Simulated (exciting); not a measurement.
# Electron–core-hole interaction in the N K spectrum of Ba2NF

How far do the exchange and direct terms reshape the N K edge of Ba2NF?

Calculated with exciting sodium; X-ray absorption, core-level Bethe-Salpeter equation, exchange and statically screened direct term, Tamm-Dancoff, all-electron LAPW+lo LDA.

## 1. The structure

Symmetry: R-3m, No. 166, trigonal system. Conventional cell: a = 4.022 Å, b = 4.022 Å, c = 20.025 Å, α = 90.00°, β = 90.00°, γ = 120.00°. Ba has 3 N at 2.77 Å and 3 F at 2.95 Å nearest. Nearest to F lie 6 Ba at 2.95 Å. Nearest to N lie 6 Ba at 2.77 Å. Farther neighbours and most contacts between anions are not listed.

Coordinates:

```cif
data_structure
_symmetry_space_group_name_H-M 'P 1'
_symmetry_Int_Tables_number 1
_cell_length_a 7.0674
_cell_length_b 7.0674
_cell_length_c 7.0674
_cell_angle_alpha 33.060
_cell_angle_beta 33.060
_cell_angle_gamma 33.060
_cell_volume 93.50
loop_
_atom_site_label
_atom_site_type_symbol
_atom_site_fract_x
_atom_site_fract_y
_atom_site_fract_z
_atom_site_occupancy
Ba1 Ba 0.24236 0.24236 0.24236 1
Ba2 Ba 0.75764 0.75764 0.75764 1
F3 F 0.00000 0.00000 0.00000 1
N4 N 0.50000 0.50000 0.50000 1
```

Differences between curves are given as r.m.s. difference over r.m.s. height.

## 2. The self-consistent potential

The species files are the program's own, with muffin-tin radii set in the input.

Contents of input.xml:

```
<input>
  <title>Ba2NF</title>
  <structure speciespath="." autormt="false" epslat="1.0e-5">
    <crystal>
      <basevect>3.7999036665 2.1938754048 12.6141167859</basevect>
      <basevect>-3.7999036665 2.1938754048 12.6141167859</basevect>
      <basevect>0.0000000000 -4.3877508094 12.6141167859</basevect>
    </crystal>
    <species speciesfile="Ba.xml" rmt="2.464">
      <atom coord="0.2423599800 0.2423599800 0.2423599800"/>
      <atom coord="0.7576400200 0.7576400200 0.7576400200"/>
    </species>
    <species speciesfile="F.xml" rmt="2.300">
      <atom coord="0.0000000000 0.0000000000 0.0000000000"/>
    </species>
    <species speciesfile="N.xml" rmt="2.300">
      <atom coord="0.5000000000 0.5000000000 0.5000000000"/>
    </species>
  </structure>
  <groundstate do="fromscratch" xctype="LDA_PW" ngridk="3 3 3" rgkmax="7" gmaxvr="14" nempty="8" swidth="0.001" maxscl="100" epsengy="1e-5"/>
</input>
```

Run with:

```console
$ OMP_NUM_THREADS=1 mpirun -n 2 exciting
```

Numbers of over 12 decimals in the logs are rounded to 6 here.

The log of the run:

```text
EXCITING SODIUM started
********************************************************************************
* Ground-state run starting from atomic densities                              *
********************************************************************************
+ Starting initialization                                                      +
[... lattice and species ...]
 Spin treatment                             :    spin-unpolarised
 Number of Bravais lattice symmetries       :      12
[...]
+ Self-consistent loop stopped                                                 +
 STATE.OUT is written
********************************************************************************
* Groundstate module stopped                                                   *
********************************************************************************
 Total time spent (seconds)                 :        42.07
- CAUTION! Warnings have been written in file WARNING.OUT !                    -
| EXCITING SODIUM stopped                                                      =
[key lines of the parts left out:]
Total energy                               :    -16420.20690987
Fermi energy                               :         0.23496853
```

It took 44 s on 2 MPI ranks of Arm Neoverse V1, shared host.

The warnings file holds hints only, no warning.

The mesh shows a gap of 1.37 eV. Core levels (Dirac, from the valence top):

| atom | level | energy (eV) |
| --- | --- | --- |
| Ba | 2p3/2 | -5150.4 |
| Ba | 3s1/2 | -1233.0 |
| Ba | 3p1/2 | -1090.6 |
| Ba | 3p3/2 | -1017.0 |
| Ba | 3d3/2 | -766.3 |
| Ba | 3d5/2 | -750.6 |
| Ba | 4s1/2 | -235.8 |
| Ba | 4p1/2 | -184.0 |
| Ba | 4p3/2 | -168.5 |
| F | 1s1/2 | -650.9 |
| N | 1s1/2 | -370.9 |

## 3. A richer basis for the empty states

Each species file gets more local orbitals, built from u and its energy derivative at 0.15 Ha and u at 0.9 Ha.

input.xml is that of step 2.

Contents of SPECIES.xml, added lines:

```
<lo l="L">  <!-- L = 0, 1, 2, and 3 from Cs on -->
  <wf matchingOrder="0" trialEnergy="0.1500" searchE="false"/>
  <wf matchingOrder="1" trialEnergy="0.1500" searchE="false"/>
  <wf matchingOrder="0" trialEnergy="0.9000" searchE="false"/>
</lo>
```

Run with:

```console
$ OMP_NUM_THREADS=1 mpirun -n 2 exciting
```

The log of the run:

```text
EXCITING SODIUM started
********************************************************************************
* Ground-state run starting from atomic densities                              *
********************************************************************************
+ Starting initialization                                                      +
[... lattice and species ...]
 Spin treatment                             :    spin-unpolarised
 Number of Bravais lattice symmetries       :      12
[...]
+ Self-consistent loop stopped                                                 +
 STATE.OUT is written
********************************************************************************
* Groundstate module stopped                                                   *
********************************************************************************
 Total time spent (seconds)                 :        37.13
- CAUTION! Warnings have been written in file WARNING.OUT !                    -
| EXCITING SODIUM stopped                                                      =
[key lines of the parts left out:]
Total energy                               :    -16420.20837772
Fermi energy                               :         0.23532983
```

Run time: 39 s. Hardware: 2 MPI ranks.

Against the first ground state the total energy moves by -10 meV an atom and the gap by 0.00 eV.

## 4. Screening, kernels and BSE for N atom 4

The absorber has 6 Ba at 2.77 Å (octahedral, site symmetry -3m).

input.xml: that of step 3 with these lines changed.

```diff
@@ -19,3 +19,20 @@
   </structure>
-  <groundstate do="fromscratch" xctype="LDA_PW" ngridk="3 3 3" rgkmax="7" gmaxvr="14" nempty="8" swidth="0.001" maxscl="100" epsengy="1e-5"/>
+  <groundstate do="skip" xctype="LDA_PW" ngridk="3 3 3" rgkmax="7" gmaxvr="14" nempty="8" swidth="0.001" maxscl="100" epsengy="1e-5"/>
+  <xs xstype="BSE" ngridk="3 3 3" ngridq="3 3 3" vkloff="0.097 0.273 0.493" rgkmax="7" nempty="61" gqmax="3" lmaxapwwf="5" lmaxemat="2" broad="0.01654" tevout="true">
+    <energywindow intv="13.236 14.853" points="439"/>
+    <screening screentype="full" nempty="86"/>
+    <BSE xas="true" xasspecies="3" xasatom="1" xasedge="K" bsetype="singlet" nstlxas="1 57"/>
+    <qpointset>
+      <qpoint>0 0 0</qpoint>
+    </qpointset>
+    <plan>
+      <doonly task="xsgeneigvec"/>
+      <doonly task="writepmatxs"/>
+      <doonly task="scrgeneigvec"/>
+      <doonly task="scrwritepmat"/>
+      <doonly task="screen"/>
+      <doonly task="scrcoulint"/>
+      <doonly task="exccoulint"/>
+    </plan>
+  </xs>
 </input>
```

Contents of input.xml for the last start (plan only):

```
  <plan>
    <doonly task="bse"/>
  </plan>
```

Run with:

```console
$ OMP_NUM_THREADS=1 mpirun -n 2 exciting
$ OMP_NUM_THREADS=2 exciting
```

The log of the run:

```text
| EXCITING SODIUM started for task xsgeneigvec ( 301)                          =
One-shot GS runs for BSE calculations
One-shot GS runs for k+qmt/2 grids
Info(xsgeneigvec): Generating eigenvectors for Q-point      1
Info(xsgeneigvec): Generation of eigenvectors finished
| EXCITING SODIUM started for task writepmatxs ( 320)                          =
Info(writepmatxs): Momentum matrix elements finished
| EXCITING SODIUM started for task scrgeneigvec ( 401)                         =
One-shot GS runs for BSE calculations
One-shot GS runs for k+qmt/2 grids
[...]
Info(setup_bse_block): Setting up RR part of hamiltonian
Info(setup_bse_block): Singlet spin state
Info(bse): Diagonalizing RR Hamiltonian (TDA)
Info(bse): Invoking Lapack routine ZHEEVR
      3078 eigen solutions found in the interval:
         i1=       1 i2=    3078
Info(bse): Writing excition energies and oscillator strengths to text file.
Info(makespectrum_dist): Making spectrum using formula for coupling with time reversed AR basis.
Info(makespectrum_dist): Using formalism for vanishing momentum transfer.
Info(writederived): Writing quantities derived from the macroscopic dielectric function.
Info(bselauncher): Spectrum finished for iqmt=  1
Info(bselauncher): All done for BSE type singlet
```

Elapsed: 32 min, on 2 MPI ranks.

Wall time by task: xsgeneigvec 8.8 s, writepmatxs 9.5 s, scrgeneigvec 6.7 s, scrwritepmat 5 s, screen 4.2 min, scrcoulint 13 min, exccoulint 15 min, bse 26 s.

The N K spectrum of N atom 4 (energy from the Kohn–Sham onset, core level to the lowest empty state found on the meshes used, 371.93 eV; the shifted mesh sets it, since it comes nearer the band minimum than the ground-state mesh; Im ε scaled to the maximum of the singlet run; cut below the end of the band set):

| E (eV) | isotropic | ε ⊥ c | ε ∥ c |
| --- | --- | --- | --- |
| -3.5 | 0.02 | 0.02 | 0.02 |
| -3.0 | 0.03 | 0.03 | 0.03 |
| -2.5 | 0.04 | 0.03 | 0.04 |
| -2.0 | 0.05 | 0.04 | 0.05 |
| -1.5 | 0.06 | 0.06 | 0.07 |
| -1.0 | 0.10 | 0.09 | 0.10 |
| -0.5 | 0.17 | 0.17 | 0.17 |
| 0.0 | 0.33 | 0.33 | 0.35 |
| 0.5 | 0.60 | 0.56 | 0.67 |
| 1.0 | 0.93 | 0.80 | 1.19 |
| 1.5 | 0.93 | 0.91 | 0.97 |
| 2.0 | 0.71 | 0.75 | 0.63 |
| 2.5 | 0.60 | 0.62 | 0.58 |
| 3.0 | 0.62 | 0.67 | 0.54 |
| 3.5 | 0.60 | 0.62 | 0.55 |
| 4.0 | 0.56 | 0.56 | 0.57 |
| 4.5 | 0.60 | 0.61 | 0.59 |
| 5.0 | 0.67 | 0.68 | 0.66 |
| 5.5 | 0.64 | 0.64 | 0.65 |
| 6.0 | 0.48 | 0.43 | 0.58 |
| 6.5 | 0.40 | 0.39 | 0.41 |
| 7.0 | 0.56 | 0.58 | 0.51 |
| 7.5 | 0.55 | 0.57 | 0.50 |
| 8.0 | 0.34 | 0.36 | 0.32 |
| 8.5 | 0.23 | 0.22 | 0.25 |
| 9.0 | 0.19 | 0.19 | 0.20 |
| 9.5 | 0.19 | 0.19 | 0.17 |
| 10.0 | 0.20 | 0.21 | 0.18 |
| 10.5 | 0.18 | 0.19 | 0.16 |
| 11.0 | 0.16 | 0.18 | 0.12 |
| 11.5 | 0.17 | 0.21 | 0.11 |
| 12.0 | 0.20 | 0.24 | 0.12 |
| 12.5 | 0.21 | 0.24 | 0.17 |
| 13.0 | 0.20 | 0.17 | 0.24 |
| 13.5 | 0.16 | 0.14 | 0.21 |
| 14.0 | 0.15 | 0.13 | 0.18 |
| 14.5 | 0.19 | 0.18 | 0.21 |
| 15.0 | 0.23 | 0.23 | 0.22 |
| 15.5 | 0.23 | 0.23 | 0.22 |
| 16.0 | 0.24 | 0.25 | 0.24 |
| 16.5 | 0.28 | 0.25 | 0.34 |
| 17.0 | 0.30 | 0.25 | 0.41 |
| 17.5 | 0.29 | 0.25 | 0.36 |
| 18.0 | 0.22 | 0.22 | 0.23 |
| 18.5 | 0.19 | 0.20 | 0.16 |
| 19.0 | 0.16 | 0.18 | 0.12 |
| 19.5 | 0.15 | 0.17 | 0.12 |
| 20.0 | 0.14 | 0.15 | 0.12 |
| 20.5 | 0.13 | 0.14 | 0.11 |
| 21.0 | 0.12 | 0.14 | 0.10 |
| 21.5 | 0.14 | 0.15 | 0.12 |
| 22.0 | 0.14 | 0.15 | 0.13 |
| 22.5 | 0.15 | 0.15 | 0.15 |
| 23.0 | 0.17 | 0.16 | 0.18 |
| 23.5 | 0.16 | 0.15 | 0.17 |
| 24.0 | 0.14 | 0.14 | 0.13 |
| 24.5 | 0.15 | 0.16 | 0.14 |

Maxima (height): 1.3 eV (1.00), 3.2 eV (0.64), 5.2 eV (0.68), 7.2 eV (0.60), 10.1 eV (0.20), 12.3 eV (0.22) and 17.0 eV (0.30); 1 lower ones aren't listed.

The Hamiltonian has 3078 rows. The lowest groups of eigenvalues and the brightest ones, on the scale above. Core spinors bring spin-forbidden partners, so dark means forbidden by spin or by symmetry, and the shifted mesh splits states that symmetry would keep together:

| energy (eV) | states within 10 meV | relative strength |
| --- | --- | --- |
| -0.586 | 2 | 0.013 |
| -0.542 | 2 | 0.023 |
| -0.164 | 2 | 0.041 |
| -0.065 | 2 | 0.032 |
| 0.013 | 4 | 0.070 |
| 0.072 | 2 | 0.29 |
| 0.698 | 2 | 0.48 |
| 0.964 | 2 | 0.35 |
| 1.177 | 1 | 1.00 |
| 1.365 | 1 | 0.49 |
| 1.711 | 2 | 0.37 |
| 3.132 | 2 | 0.31 |
| 5.301 | 1 | 0.33 |

## 5. Independent particles

input.xml: that of step 4 with these lines changed.

```diff
@@ -23,3 +23,3 @@
     <screening screentype="full" nempty="86"/>
-    <BSE xas="true" xasspecies="3" xasatom="1" xasedge="K" bsetype="singlet" nstlxas="1 57"/>
+    <BSE xas="true" xasspecies="3" xasatom="1" xasedge="K" bsetype="IP" nstlxas="1 57"/>
     <qpointset>
@@ -28,9 +28,3 @@
     <plan>
-      <doonly task="xsgeneigvec"/>
-      <doonly task="writepmatxs"/>
-      <doonly task="scrgeneigvec"/>
-      <doonly task="scrwritepmat"/>
-      <doonly task="screen"/>
-      <doonly task="scrcoulint"/>
-      <doonly task="exccoulint"/>
+      <doonly task="bse"/>
     </plan>
```

Run with:

```console
$ OMP_NUM_THREADS=2 exciting
```

The log of the run:

```text
| EXCITING SODIUM started for task bse ( 445)                                  =
Info(bselauncher): Init time:    1.374835
Info(bselauncher): Setting up and diagonalizing BSE Hamiltonian.
Info(bselauncher): Using momentum transfer vectors from list :   1 to  1
Info(bselauncher): Distributing qmt-points over   1 processes.
Info(bselauncher): BSE type: IP
Info(bselauncher): Momentum transfer list index: iqmt=  1
Info(bselauncher): Momentum transfer: vqmtl=   0.000   0.000   0.000
Info(bse): Inspecting occupations...
Info(setranges_modxs): Number of non-reduced k-points:       27
[...]
highest unoccupied state:  83
  Opening gap with a scissor of:      0.000/H      0.000/eV
Info(select_transitions): Number of participating transitions:    3078
Info(bse): Selecting transitions...
Info(bse):bsegap (eV):   371.930519
Info(bse): IP requested, nothing much to do
Info(bse): Writing excition energies and oscillator strengths to text file.
Info(makespectrum_dist): Making spectrum using formula for coupling with time reversed AR basis.
Info(makespectrum_dist): Using formalism for vanishing momentum transfer.
Info(writederived): Writing quantities derived from the macroscopic dielectric function.
Info(bselauncher): Spectrum finished for iqmt=  1
Info(bselauncher): All done for BSE type IP
```

Run time: 3 s. Hardware: 2 threads.

Maxima (height): 2.4 eV (0.47), 4.0 eV (0.48), 6.5 eV (0.67), 8.7 eV (0.82) and 18.3 eV (0.39); 3 lower ones aren't listed. Against the singlet run the r.m.s. difference is 58 %. Moving the earlier curve by +1.6 eV leaves 33 %. The highest maximum lies at 8.7 eV (0.82), against 1.3 eV (1.00).

## 6. Exchange alone

input.xml: that of step 5 with these lines changed.

```diff
@@ -23,3 +23,3 @@
     <screening screentype="full" nempty="86"/>
-    <BSE xas="true" xasspecies="3" xasatom="1" xasedge="K" bsetype="IP" nstlxas="1 57"/>
+    <BSE xas="true" xasspecies="3" xasatom="1" xasedge="K" bsetype="RPA" nstlxas="1 57"/>
     <qpointset>
```

Run with:

```console
$ OMP_NUM_THREADS=2 exciting
```

The log of the run:

```text
| EXCITING SODIUM started for task bse ( 445)                                  =
Info(bselauncher): Init time:    1.375077
Info(bselauncher): Setting up and diagonalizing BSE Hamiltonian.
Info(bselauncher): Using momentum transfer vectors from list :   1 to  1
Info(bselauncher): Distributing qmt-points over   1 processes.
Info(bselauncher): BSE type: RPA
Info(bselauncher): Momentum transfer list index: iqmt=  1
Info(bselauncher): Momentum transfer: vqmtl=   0.000   0.000   0.000
Info(bse): Inspecting occupations...
Info(setranges_modxs): Number of non-reduced k-points:       27
[...]
Info(setup_bse_block): Setting up RR part of hamiltonian
Info(setup_bse_block): Using RPA approximation
Info(bse): Diagonalizing RR Hamiltonian (TDA)
Info(bse): Invoking Lapack routine ZHEEVR
      3078 eigen solutions found in the interval:
         i1=       1 i2=    3078
Info(bse): Writing excition energies and oscillator strengths to text file.
Info(makespectrum_dist): Making spectrum using formula for coupling with time reversed AR basis.
Info(makespectrum_dist): Using formalism for vanishing momentum transfer.
Info(writederived): Writing quantities derived from the macroscopic dielectric function.
Info(bselauncher): Spectrum finished for iqmt=  1
Info(bselauncher): All done for BSE type RPA
```

Elapsed: 27 s, on 2 threads.

Maxima (height): 2.5 eV (0.44), 4.0 eV (0.45), 6.6 eV (0.66), 8.7 eV (0.83) and 18.3 eV (0.40); 3 lower ones aren't listed. The spectrum differs from the independent-particle run by 5 % r.m.s.

## 7. Direct term alone

input.xml: that of step 6 with these lines changed.

```diff
@@ -23,3 +23,3 @@
     <screening screentype="full" nempty="86"/>
-    <BSE xas="true" xasspecies="3" xasatom="1" xasedge="K" bsetype="RPA" nstlxas="1 57"/>
+    <BSE xas="true" xasspecies="3" xasatom="1" xasedge="K" bsetype="triplet" nstlxas="1 57"/>
     <qpointset>
```

Run with:

```console
$ OMP_NUM_THREADS=2 exciting
```

The log of the run:

```text
| EXCITING SODIUM started for task bse ( 445)                                  =
Info(bselauncher): Init time:    1.374862
Info(bselauncher): Setting up and diagonalizing BSE Hamiltonian.
Info(bselauncher): Using momentum transfer vectors from list :   1 to  1
Info(bselauncher): Distributing qmt-points over   1 processes.
Info(bselauncher): BSE type: triplet
Info(bselauncher): Momentum transfer list index: iqmt=  1
Info(bselauncher): Momentum transfer: vqmtl=   0.000   0.000   0.000
Info(bse): Inspecting occupations...
[...]
Info(setup_bse_block): Setting up RR part of hamiltonian
Info(setup_bse_block): Triplet spin state
Info(bse): Diagonalizing RR Hamiltonian (TDA)
Info(bse): Invoking Lapack routine ZHEEVR
      3078 eigen solutions found in the interval:
         i1=       1 i2=    3078
Info(bse): Writing excition energies and oscillator strengths to text file.
Info(makespectrum_dist): Making spectrum using formula for coupling with time reversed AR basis.
Info(makespectrum_dist): Using formalism for vanishing momentum transfer.
Info(writederived): Writing quantities derived from the macroscopic dielectric function.
Info(bselauncher): Spectrum finished for iqmt=  1
Info(bselauncher): All done for BSE type triplet
```

Elapsed: 27 s, on 2 threads.

Maxima (height): 1.2 eV (1.08), 3.2 eV (0.64), 5.2 eV (0.67), 7.2 eV (0.57) and 16.9 eV (0.29); 3 lower ones aren't listed. Against the singlet run the r.m.s. difference is 7 %. The highest maximum lies at 1.2 eV (1.08), against 1.3 eV (1.00).

## 8. Broadening

Changed against the first singlet run: half width (eV) from 0.45 to 1.35.

input.xml: that of step 7 with these lines changed.

```diff
@@ -20,6 +20,6 @@
   <groundstate do="skip" xctype="LDA_PW" ngridk="3 3 3" rgkmax="7" gmaxvr="14" nempty="8" swidth="0.001" maxscl="100" epsengy="1e-5"/>
-  <xs xstype="BSE" ngridk="3 3 3" ngridq="3 3 3" vkloff="0.097 0.273 0.493" rgkmax="7" nempty="61" gqmax="3" lmaxapwwf="5" lmaxemat="2" broad="0.01654" tevout="true">
+  <xs xstype="BSE" ngridk="3 3 3" ngridq="3 3 3" vkloff="0.097 0.273 0.493" rgkmax="7" nempty="61" gqmax="3" lmaxapwwf="5" lmaxemat="2" broad="0.04961" tevout="true">
     <energywindow intv="13.236 14.853" points="439"/>
     <screening screentype="full" nempty="86"/>
-    <BSE xas="true" xasspecies="3" xasatom="1" xasedge="K" bsetype="triplet" nstlxas="1 57"/>
+    <BSE xas="true" xasspecies="3" xasatom="1" xasedge="K" bsetype="singlet" nstlxas="1 57"/>
     <qpointset>
```

Run with:

```console
$ OMP_NUM_THREADS=2 exciting
```

The log of the run:

```text
| EXCITING SODIUM started for task bse ( 445)                                  =
Info(bselauncher): Init time:    1.375634
Info(bselauncher): Setting up and diagonalizing BSE Hamiltonian.
Info(bselauncher): Using momentum transfer vectors from list :   1 to  1
Info(bselauncher): Distributing qmt-points over   1 processes.
Info(bselauncher): BSE type: singlet
Info(bselauncher): Momentum transfer list index: iqmt=  1
Info(bselauncher): Momentum transfer: vqmtl=   0.000   0.000   0.000
Info(bse): Inspecting occupations...
[...]
Info(setup_bse_block): Setting up RR part of hamiltonian
Info(setup_bse_block): Singlet spin state
Info(bse): Diagonalizing RR Hamiltonian (TDA)
Info(bse): Invoking Lapack routine ZHEEVR
      3078 eigen solutions found in the interval:
         i1=       1 i2=    3078
Info(bse): Writing excition energies and oscillator strengths to text file.
Info(makespectrum_dist): Making spectrum using formula for coupling with time reversed AR basis.
Info(makespectrum_dist): Using formalism for vanishing momentum transfer.
Info(writederived): Writing quantities derived from the macroscopic dielectric function.
Info(bselauncher): Spectrum finished for iqmt=  1
Info(bselauncher): All done for BSE type singlet
```

Run time: 27 s. Hardware: 2 threads.

The spectrum differs from the singlet run by 24 % r.m.s. The highest maximum lies at 1.6 eV (0.61), against 1.3 eV (1.00). Only the width of each line changes; the area stays. A table step wider than the lines misses their tops.

| E (eV) | first run | this run |
| --- | --- | --- |
| -10.0 | 0.01 | 0.02 |
| -9.0 | 0.01 | 0.02 |
| -8.0 | 0.01 | 0.02 |
| -7.0 | 0.01 | 0.03 |
| -6.0 | 0.01 | 0.03 |
| -5.0 | 0.01 | 0.04 |
| -4.0 | 0.02 | 0.06 |
| -3.0 | 0.03 | 0.08 |
| -2.0 | 0.05 | 0.12 |
| -1.0 | 0.10 | 0.20 |
| 0.0 | 0.33 | 0.37 |
| 1.0 | 0.93 | 0.57 |
| 2.0 | 0.71 | 0.60 |
| 3.0 | 0.62 | 0.56 |
| 4.0 | 0.56 | 0.54 |
| 5.0 | 0.67 | 0.53 |
| 6.0 | 0.48 | 0.47 |
| 7.0 | 0.56 | 0.43 |
| 8.0 | 0.34 | 0.35 |
| 9.0 | 0.19 | 0.26 |
| 10.0 | 0.20 | 0.22 |
| 11.0 | 0.16 | 0.20 |
| 12.0 | 0.20 | 0.20 |
| 13.0 | 0.20 | 0.20 |
| 14.0 | 0.15 | 0.19 |
| 15.0 | 0.23 | 0.21 |
| 16.0 | 0.24 | 0.23 |
| 17.0 | 0.30 | 0.24 |
| 18.0 | 0.22 | 0.21 |
| 19.0 | 0.16 | 0.18 |
| 20.0 | 0.14 | 0.15 |
| 21.0 | 0.12 | 0.14 |
| 22.0 | 0.14 | 0.14 |
| 23.0 | 0.17 | 0.15 |
| 24.0 | 0.14 | 0.14 |

[end of part 1 of 2]

[Banner, clock and machine lines of the logs are left out without a mark of their own.]

[Logs are printed without paths, hosts, clocks, repeated set-up lines and the standing remarks that a program may print on its own settings, such as how far it seeks lower states.]

[Hosts, paths, dates, database ids (printed as entryN), source tags and the programs' standing remarks are cut or masked in the printed files.]
